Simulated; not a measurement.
# Puckered GeS monolayer in a perpendicular field

What dipole does a perpendicular field induce in the puckered GeS monolayer, and does the gap follow? A positive field points along +c.

Calculated with an electronic-structure code; plane-wave DFT, PBE-D3(BJ), built-in PAW, in the first sound run; inputs show where later runs differ.

## Step 1: The structure

The cell holds 4 atoms: 2 Ge and 2 S. Its edges and angles: a = 4.470 Å, b = 3.670 Å, c = 20.440 Å, α = 90.0°, β = 90.0°, γ = 90.0°. Vacuum lies along c.

## Step 2: Relaxing the slab

The starting cell is a guess, so the in-plane lattice and the atoms are relaxed first, with the slab cut off from its images along the normal. The program lengthens the vector along the normal by itself, so c and the volume that it reports differ from the typed ones.

The input, input.yaml:

```yaml
crystal:
  lattice:
    - [4.47, 0.0, 0.0]
    - [0.0, 3.67, 0.0]
    - [0.0, 0.0, 20.44]
  atoms:
    - { symbol: Ge, position: [0.06, 0.0, 0.4403131115] }
    - { symbol: S, position: [0.44, 0.5, 0.4452054795] }
    - { symbol: S, position: [0.94, 0.0, 0.5547945205] }
    - { symbol: Ge, position: [0.56, 0.5, 0.5596868885] }
  periodic: [true, true, false]
kpoints:
  mp_grid: { grid: [8, 8, 1] }
hamiltonian:
  xc: pbe
  dispersion: d3bj
scf:
  occupations: { method: fermi_dirac, width: 0.05 }
  convergence: { dr2_threshold: 1.0e-09 }
relax:
  f_tol: 0.004
  max_steps: 90
  cell: {}
output:
  write_potential: true
  write_density: true
  volumetric_format: npy
```

Run with:

```bash
$ dft run input.yaml --threads 2 --pin off --max-ram 3072MiB --backend cpu --events-out ev --progress --plain --runs-dir out
```

Numbers of over 12 decimals in the logs are rounded to 6 here.

Output:

```text
Warning: crystal.periodic: the lattice vector that does not repeat stood 0.000° off the slab's normal, 20.440 Å along it as the deck builds it. The run solves the slab on a vector along the normal, 28.680 Å long, with every atom where it was (on the deck's vector they left 18.00 Å outside them, and the widest stretch free of ions among them is 2.24 Å). A fractional position that the run reports is one of the run's ce [...]
Warning: relax.cell: scf.convergence.dr2_threshold = 1e-9 eV is looser than the 2.58475408571e-10 eV advised for a relaxation that steers and ends on the stress (1e-10 eV for each atom of the cell: 4, times the square of relax.cell.stress_2d_tol = 0.05 N/m over 12.4 Å (the atoms' height at the walk's start and 5 Å past either face), 4.019e-2 GPa, over a crystal's default 0.05). What an SCF threshold leaves in a stress goes as its square root, and in the free energy as the threshold itself, and one threshold admits the most on a small cell: [figures from the program's tests cut] Set scf.convergence.dr2_threshold to 2.58475408571e-10 eV or tighter. [rest of the remark cut]
crystal.periodic: the lattice vector that does not repeat stood 0.000° off the slab's normal, 20.440 Å along it as the deck builds it. The run solves the slab on a vector along the normal, 28.680 Å long, with every atom where it was (on the deck's vector they left 18.00 Å outside them, and the widest stretch free of ions among them is 2.24 Å). A fractional position that the run reports is one of the run's cell, which [...]
Engine: dft, aarch64-unknown-linux-gnu
Pseudopotentials: kind: paw
Pseudopotential: Ge, paw, valence charge 14, recommended cutoff 420 eV (normal), Ge.paw
Pseudopotential: S, paw, valence charge 6, recommended cutoff 420 eV (normal), S.paw
Functional definition: PBE
  parameter kappa = 0.804
  parameter beta = 0.066725
  exchange = pbe_x(kappa = kappa, mu = beta*pi^2/3)
  correlation = pbe_c(beta = beta)
Crystal: 4 atoms, lattice volume = 470.493 Å³
Basis set: ecut = 420 eV, 9193 PW (Γ), exchange–correlation on 60×50×384 points (8 copies of the dense FFT grid, shifted against one another)
Bands: 24, of which v1, the nominal top of the filled ones, is band 20 counted from 1 (19 counted from 0)
Symmetry: 4 space group operations
Space group: Pmn21 (ITA 31), of the structure as read, at distance tolerance 7.8e-5 Å
k-points: 25 of 64 (time reversal used)
Non-local potential: Ge, projectors of the file, l = 0: 2, l = 1: 2, l = 2: 3, l = 3: 1
Non-local potential: S, projectors of the file, l = 0: 2, l = 1: 2, l = 2: 2
PAW form: soft (Blöchl's): semilocal exchange-correlation on the pseudo side does not see the compensation charge
PAW one-centre angular grid: Ge, 590 points (default); XC on 64 Gauss nodes
PAW one-centre angular grid: S, 110 points (default); XC on 64 Gauss nodes
Initial density: superposition of atomic densities (neutral atoms: chi_scale 0, normalization atom), corrected by the library's trained network
Initial wavefunctions: pseudopotential atomic-orbital guess
Functional: x = pbe(κ = 0.804, μ = 0.219515), c = pbe(β = 0.066725)
SCF iter   1: F=—  HF=-10395.873789 eV  |F-HF|=—  |Δ(HF+E_count)|=         —  Δρ=1.06e-3  dr2=8.65e-3  ethr=1.77e-3  ⟨swp⟩=9.1  Hψ=3378  notcnv=0
preconditioner: auto → Resta (q_TF=auto, 1.809 Å⁻¹)  ε∞=1.8  [insulator: Δε(μ)=1.526 eV  Ē_g=8.571 eV  σ=0.050 eV  W_gap=1.00  n_scr=48 (ndim 8)  ℏωp=7.7 eV  f_vac=0.770  D(μ)=0.00/eV (n_scr^D=0)  ε∞_Penn≈1.8  vacuum switching on, ρ_ref=5.3e-3 e/Å³]
SCF iter   2: F=—  HF=-10395.872755 eV  |F-HF|=—  |Δ(HF+E_count)|=   1.03e-3  Δρ=4.50e-4  dr2=1.29e-3  ethr=2.16e-5  ⟨swp⟩=3.4  Hψ=1676  notcnv=0
SCF iter   3: F=—  HF=-10395.873147 eV  |F-HF|=—  |Δ(HF+E_count)|=   3.92e-4  Δρ=1.70e-4  dr2=2.22e-4  ethr=3.22e-6  ⟨swp⟩=2.6  Hψ=1186  notcnv=0
SCF iter   4: F=—  HF=-10395.873164 eV  |F-HF|=—  |Δ(HF+E_count)|=   1.71e-5  Δρ=5.80e-5  dr2=2.98e-5  ethr=5.55e-7  ⟨swp⟩=2.5  Hψ=1173  notcnv=0
SCF iter   5: F=—  HF=-10395.873210 eV  |F-HF|=—  |Δ(HF+E_count)|=   4.59e-5  Δρ=1.73e-5  dr2=1.64e-6  ethr=7.45e-8  ⟨swp⟩=2.8  Hψ=955  notcnv=0
SCF iter   6: F=—  HF=-10395.873189 eV  |F-HF|=—  |Δ(HF+E_count)|=   2.05e-5  Δρ=7.58e-6  dr2=1.81e-7  ethr=4.11e-9  ⟨swp⟩=2.7  Hψ=1204  notcnv=0
SCF iter   7: F=—  HF=-10395.873190 eV  |F-HF|=—  |Δ(HF+E_count)|=   3.01e-7  Δρ=1.33e-6  dr2=8.30e-9  ethr=4.53e-10  ⟨swp⟩=2.6  Hψ=1178  notcnv=0
SCF iter   8: F=-10395.873190 eV  HF=-10395.873190 eV  |F-HF|=3.39e-9  |Δ(HF+E_count)|=   2.91e-8  Δρ=3.53e-7  dr2=6.59e-10  ethr=2.50e-12  ⟨swp⟩=11.6  Hψ=4687  notcnv=0
SCF 1 converged in 8 iterations: F = -10395.873190 eV  dr2 = 6.59e-10
  greatest PAW one-centre occupation: 0.998 electrons in one spin orbital (limit 2), on the Ge atom at site 3 (counted from 0), in its partial waves of l = 2
relax step   1: F+E_penalty+E_count = -10395.87318976 eV  Δ(F+E_penalty+E_count) = +0.000e0 eV  max|allowed force component| = 1.412e-1 eV/Å  Δτ_max = 0.0000 Å  P = -1.106 N/m  Ω = 470.493 Å³  fix = [c, alpha, beta]  reactions: c +0.000 N/m  (8 SCF iters, accepted)
Crystal: 4 atoms, lattice volume = 461.475 Å³
Basis set: ecut = 420 eV, 9021 PW (Γ), exchange–correlation on 60×50×384 points (8 copies of the dense FFT grid, shifted against one another)
Initial density: handed on by an earlier stage of this run
Initial wavefunctions: those handed on with the density
iter 1 solved again at ethr=1.09e-5 eV; its pass at ethr=3.10e-3 eV (dr2=4.37e-3 eV) is discarded
SCF iter   1: F=—  HF=-10395.897665 eV  |F-HF|=—  |Δ(HF+E_count)|=         —  Δρ=1.07e-3  dr2=4.53e-3  ethr=1.09e-5  ⟨swp⟩=2.5  Hψ=4144  notcnv=0
preconditioner: auto → Resta (q_TF=auto, 1.815 Å⁻¹)  ε∞=1.8  [insulator: Δε(μ)=1.540 eV  Ē_g=8.636 eV  σ=0.050 eV  W_gap=1.00  n_scr=48 (ndim 8)  ℏωp=7.7 eV  f_vac=0.770  D(μ)=0.00/eV (n_scr^D=0)  ε∞_Penn≈1.8  vacuum switching on, ρ_ref=5.4e-3 e/Å³]
SCF iter   2: F=—  HF=-10395.897033 eV  |F-HF|=—  |Δ(HF+E_count)|=   6.33e-4  Δρ=5.87e-4  dr2=8.98e-4  ethr=1.09e-5  ⟨swp⟩=2.0  Hψ=771  notcnv=0
SCF iter   3: F=—  HF=-10395.897060 eV  |F-HF|=—  |Δ(HF+E_count)|=   2.68e-5  Δρ=1.44e-4  dr2=1.20e-4  ethr=2.25e-6  ⟨swp⟩=2.4  Hψ=929  notcnv=0
SCF iter   4: F=—  HF=-10395.897045 eV  |F-HF|=—  |Δ(HF+E_count)|=   1.45e-5  Δρ=3.30e-5  dr2=4.22e-6  ethr=3.00e-7  ⟨swp⟩=2.8  Hψ=970  notcnv=0
SCF iter   5: F=—  HF=-10395.897087 eV  |F-HF|=—  |Δ(HF+E_count)|=   4.22e-5  Δρ=1.01e-5  dr2=5.25e-7  ethr=1.05e-8  ⟨swp⟩=3.6  Hψ=1259  notcnv=0
SCF iter   6: F=—  HF=-10395.897066 eV  |F-HF|=—  |Δ(HF+E_count)|=   2.17e-5  Δρ=3.91e-6  dr2=6.67e-8  ethr=1.31e-9  ⟨swp⟩=2.7  Hψ=1153  notcnv=0
[...]
SCF iter   2: F=—  HF=-10395.904379 eV  |F-HF|=—  |Δ(HF+E_count)|=   1.74e-4  Δρ=3.47e-4  dr2=3.63e-4  ethr=3.87e-6  ⟨swp⟩=2.0  Hψ=758  notcnv=0
SCF iter   3: F=—  HF=-10395.904412 eV  |F-HF|=—  |Δ(HF+E_count)|=   3.24e-5  Δρ=7.36e-5  dr2=5.70e-5  ethr=9.07e-7  ⟨swp⟩=2.0  Hψ=850  notcnv=0
SCF iter   4: F=—  HF=-10395.904448 eV  |F-HF|=—  |Δ(HF+E_count)|=   3.67e-5  Δρ=2.61e-5  dr2=2.78e-6  ethr=1.42e-7  ⟨swp⟩=3.1  Hψ=1029  notcnv=0
SCF iter   5: F=—  HF=-10395.904430 eV  |F-HF|=—  |Δ(HF+E_count)|=   1.88e-5  Δρ=7.75e-6  dr2=4.76e-7  ethr=6.94e-9  ⟨swp⟩=2.8  Hψ=1188  notcnv=0
SCF iter   6: F=—  HF=-10395.904430 eV  |F-HF|=—  |Δ(HF+E_count)|=   4.82e-8  Δρ=1.93e-6  dr2=2.06e-8  ethr=1.19e-9  ⟨swp⟩=2.9  Hψ=1215  notcnv=0
SCF iter   7: F=—  HF=-10395.904430 eV  |F-HF|=—  |Δ(HF+E_count)|=   2.90e-8  Δρ=6.53e-7  dr2=1.46e-9  ethr=5.15e-11  ⟨swp⟩=3.4  Hψ=1193  notcnv=0
SCF iter   8: F=-10395.904430 eV  HF=-10395.904430 eV  |F-HF|=6.55e-10  |Δ(HF+E_count)|=   9.48e-9  Δρ=1.72e-7  dr2=1.03e-10  ethr=2.50e-12  ⟨swp⟩=10.2  Hψ=4081  notcnv=0
SCF 3 converged in 8 iterations: F = -10395.904430 eV  dr2 = 1.03e-10
relax step   3: F+E_penalty+E_count = -10395.90442965 eV  Δ(F+E_penalty+E_count) = -7.364e-3 eV  max|allowed force component| = 3.210e-2 eV/Å  Δτ_max = 0.0248 Å  P = +0.122 N/m  Ω = 454.554 Å³  energy of the carried Pulay correction = +3.405e-4 eV  fix = [c, alpha, beta]  reactions: c +0.000 N/m  (8 SCF iters, accepted)
[...]
relax step   4: F+E_penalty+E_count = -10395.90481821 eV  Δ(F+E_penalty+E_count) = -3.886e-4 eV  max|allowed force component| = 2.595e-2 eV/Å  Δτ_max = 0.0098 Å  P = +0.007 N/m  Ω = 454.338 Å³  energy of the carried Pulay correction = +3.452e-4 eV  fix = [c, alpha, beta]  reactions: c +0.000 N/m  (7 SCF iters, accepted)
[...]
relax step   5: F+E_penalty+E_count = -10395.90551433 eV  Δ(F+E_penalty+E_count) = -6.961e-4 eV  max|allowed force component| = 1.094e-2 eV/Å  Δτ_max = 0.0072 Å  P = -0.005 N/m  Ω = 454.038 Å³  energy of the carried Pulay correction = +3.517e-4 eV  fix = [c, alpha, beta]  reactions: c +0.000 N/m  (6 SCF iters, accepted)
[...]
relax step   6: F+E_penalty+E_count = -10395.90574672 eV  Δ(F+E_penalty+E_count) = -2.324e-4 eV  max|allowed force component| = 3.478e-3 eV/Å  Δτ_max = 0.0079 Å  P = +0.019 N/m  Ω = 453.081 Å³  energy of the carried Pulay correction = +3.726e-4 eV  fix = [c, alpha, beta]  reactions: c +0.000 N/m  (6 SCF iters, accepted)
Initial wavefunctions: pseudopotential atomic-orbital guess (no wavefunctions were taken with the density)
iter 1 solved again at ethr=5.44e-7 eV; its pass at ethr=3.10e-3 eV (dr2=2.18e-4 eV) is discarded
SCF iter   1: F=—  HF=-10395.903745 eV  |F-HF|=—  |Δ(HF+E_count)|=         —  Δρ=4.88e-5  dr2=3.33e-7  ethr=5.44e-7  ⟨swp⟩=4.8  Hψ=5751  notcnv=0
eigensolver tolerance schedule: the retry pair's looser diagonalisation over-reported the residual by 653.07 of it (diagonalisation noise at 0.13 of the residual, at the tolerance the schedule requests for it); recorded, not acted on — ethr = c·dr2/N_el stays at c = 1.0e-1
preconditioner: auto → Resta (q_TF=auto, 1.821 Å⁻¹)  ε∞=1.8  [insulator: Δε(μ)=1.585 eV  Ē_g=8.668 eV  σ=0.050 eV  W_gap=1.00  n_scr=44 (ndim 8)  ℏωp=7.8 eV  f_vac=0.771  D(μ)=0.00/eV (n_scr^D=0)  ε∞_Penn≈1.8  vacuum switching on, ρ_ref=5.4e-3 e/Å³]
SCF iter   2: F=—  HF=-10395.904729 eV  |F-HF|=—  |Δ(HF+E_count)|=   9.84e-4  Δρ=2.48e-5  dr2=1.28e-7  ethr=8.32e-10  ⟨swp⟩=4.4  Hψ=1670  notcnv=0
SCF iter   3: F=—  HF=-10395.905298 eV  |F-HF|=—  |Δ(HF+E_count)|=   5.69e-4  Δρ=5.12e-6  dr2=7.90e-9  ethr=3.21e-10  ⟨swp⟩=3.3  Hψ=1031  notcnv=0
SCF iter   4: F=—  HF=-10395.905367 eV  |F-HF|=—  |Δ(HF+E_count)|=   6.93e-5  Δρ=4.46e-7  dr2=1.25e-9  ethr=1.97e-11  ⟨swp⟩=3.6  Hψ=1273  notcnv=0
SCF iter   5: F=-10395.905368 eV  HF=-10395.905368 eV  |F-HF|=9.38e-8  |Δ(HF+E_count)|=   3.81e-7  Δρ=1.23e-7  dr2=8.91e-11  ethr=2.50e-12  ⟨swp⟩=13.4  Hψ=4589  notcnv=0
SCF 7 converged in 5 iterations: F = -10395.905368 eV  dr2 = 8.91e-11
relax step   7: F+E_penalty+E_count = -10395.90536765 eV  Δ(F+E_penalty+E_count) = +3.791e-4 eV  max|allowed force component| = 3.464e-3 eV/Å  Δτ_max = 0.0000 Å  P = +0.020 N/m  Ω = 453.081 Å³  fix = [c, alpha, beta]  reactions: c +0.000 N/m  stress off target by 4.75e-2 N/m on what of the cell is left free  SCF on the basis re-selected at this cell (its energy is not comparable with the rows above)  (5 SCF iters)
basis re-selected at this cell: Δ(F+E_penalty+E_count) = +3.791e-4 eV, ΔP = +0.001 N/m vs the last step (what re-selecting the basis moved, of the pressure what is left beyond the Pulay correction that the steps carried, after the strain that the cell walked since its last selection, with what the two solves' SCF thresholds leave and, on support functions, any second-order correction that the steps lacked; it is no m [...]
WARN: The input density's exchange-correlation potential varies sharply where the density is thin. Do not read a vacuum level from v_tot or v_xc, or from such a field of the output density. On a cell that repeats whose density bears no net charge and no dipole along the vacuum's axis use v_es (v_loc + v_h of the components); under efield.dipole_correction with no amplitude use v_es + v_field, which holds any external [...]
SCF converged after 5 iterations
Free energy (F): -10395.905368 eV
Harris-Foulkes:  -10395.905368 eV  (|F-HF|=9.38e-8)
Internal energy: -10395.905368 eV  (E = F + TS)
E sigma→0 (E₀):  -10395.905368 eV
Entropy (-TS):   -0.000000 eV (-0.000 meV/atom)
Fermi energy:    -4.083509 eV
--- Per-component energies (eV) ---
  E_band       = -789.074682
  E_kinetic    = 431.115870
  E_local      = -57164.567308  (includes V_loc(G=0)·N_el)
  E_nonlocal   = 885.498818
  E_hartree    = 27988.810659
  E_xc         = -343.930493
  E_vxc        = -301.560293  (∫ρ·V_xc dr)
  E_paw        = -5230.279387  (= ΣΔE_a)
  E_vpaw       = -617.185362  (= ΣTr[D̂ρ^β])
  E_aug_tail   = 0.000603  (compensation charges beyond the density's cutoff)
  E_ewald      = 23038.327056
  E_disp       = -0.881185  (pairwise vdW)
  E_smearing   = -0.000000  (= −TS)
  E_closure    = -0.000000  (closes the sum)
  Σ components = -10395.905368   (vs F -10395.905368, Δ=0.00e0)
--- Forces (eV/Å), atoms counted from 1 ---
  atom   1  Ge     0.00346387     0.00000000    -0.00089049
  atom   2  S     -0.00346385     0.00000000    -0.00182084
  atom   3  S     -0.00346385     0.00000000     0.00182084
  atom   4  Ge     0.00346387     0.00000000     0.00089049
  max |Σ_I F_I| component: 4.59e-8 eV/Å
--- 2D stress c σ (N/m, compression-positive) ---
       -0.007945       0.000000       0.000000
        0.000000       0.047462       0.000000
        0.000000       0.000000       0.000000
  P = ½ c Tr σ = 0.0198 N/m
--- Band table (eV; the first three rows and the last of 25) ---
  k-point 0: bands = [... 16 lower, -7.9613, -6.6030, -6.5256, -5.0065, -3.2089, -1.9713, -1.2689, -0.5680]
  k-point 1: bands = [... 16 lower, -8.0619, -6.8185, -6.2627, -5.0932, -3.0813, -1.5855, -1.3807, -0.7977]
  k-point 2: bands = [... 16 lower, -7.8613, -6.9001, -5.9360, -5.3871, -2.6880, -2.6656, -1.4690, -1.1877]
  k-point 24: bands = [... 16 lower, -8.6068, -8.6068, -6.2858, -6.2858, -1.3228, -1.3228, -0.0109, -0.0109]
  the weakly bound empty levels are not read free of the cell's end (no_gap_told)
--- Relaxed structure (6 steps of the walk, 6 accepted, 1 SCFs on fresh bases) ---
  F+E_penalty+E_count = -10395.90536765 eV   max|allowed force component| = 3.464e-3 eV/Å   (the final SCF, on the basis selected at the relaxed cell)
  cell:  # Å, volume = 453.0809 Å³
    - [4.294951, 0.0, 0.0]
    - [0.0, 3.678225, 0.0]
    - [0.0, 0.0, 28.68000000376]
  atoms:
    - { symbol: Ge, position: [0.058221, 0, 0.311734] }
    - { symbol: S, position: [0.441779, 0.500000, 0.318815] }
    - { symbol: S, position: [0.941779, 0, 0.393877] }
    - { symbol: Ge, position: [0.558221, 0.500000, 0.400958] }
```

It took 77 s on 2 threads of Arm Neoverse V2, shared host; peak memory 0.67 GiB; 2.6 min of CPU time.

Step by step:

| step | energy less that of the first step (eV) | largest force component (eV/Å) | volume (Å³) |
| --- | --- | --- | --- |
| 1 | 0.0000 | 0.1412 | 470.49 |
| 2 | -0.0239 | 0.0968 | 461.48 |
| 3 | -0.0312 | 0.0321 | 454.55 |
| 4 | -0.0316 | 0.0260 | 454.34 |
| 5 | -0.0323 | 0.0109 | 454.04 |
| 6 | -0.0326 | 0.0035 | 453.08 |
| 7* | -0.0322 | 0.0035 | 453.08 |

Relaxation steps marked * repeat the geometry before them on a plane-wave basis chosen anew for their cell, so energy and pressure can jump there.

The run keeps the 4 symmetry operations that it works with, so distortions that break them were not tested.

```
cell as run  before  after  change
      a (Å)   4.470  4.295  -3.9 %
      b (Å)   3.670  3.678  +0.2 %
```

The atoms that moved most (Å, along periodic axes as changes of fractional coordinates times the final cell, across vacuum about the mean position):

| atom | dx | dy | dz | length |
| --- | --- | --- | --- | --- |
| Ge4 | -0.008 | 0.000 | 0.059 | 0.060 |
| Ge1 | -0.008 | 0.000 | -0.059 | 0.060 |
| S3 | 0.008 | 0.000 | -0.044 | 0.044 |
| S2 | 0.008 | 0.000 | 0.044 | 0.044 |

Final coordinates:

```xyz
4
Lattice="4.2950 0.0000 0.0000 0.0000 3.6782 0.0000 0.0000 0.0000 28.6800" Properties=species:S:1:pos:R:3
Ge    0.2501    0.0000    8.9405
S     1.8974    1.8391    9.1436
S     4.0449    0.0000   11.2964
Ge    2.3975    1.8391   11.4995
```

The lattice constant a goes from 4.470 to 4.295 Å.

(Continued in part 2 of 4.)

[Logs are printed without paths, hosts, clocks, repeated set-up lines and the standing remarks that a program may print on its own settings, such as how far it seeks lower states.]

[Hosts, paths, dates, database ids (printed as entryN), source tags and the programs' standing remarks are cut or masked in the printed files.]

[Maps of the electrostatic potential energy from the program leave out the sawtooth potential of an applied field or a dipole correction, so their vacuum need not be flat; planar profiles and work functions include it.]
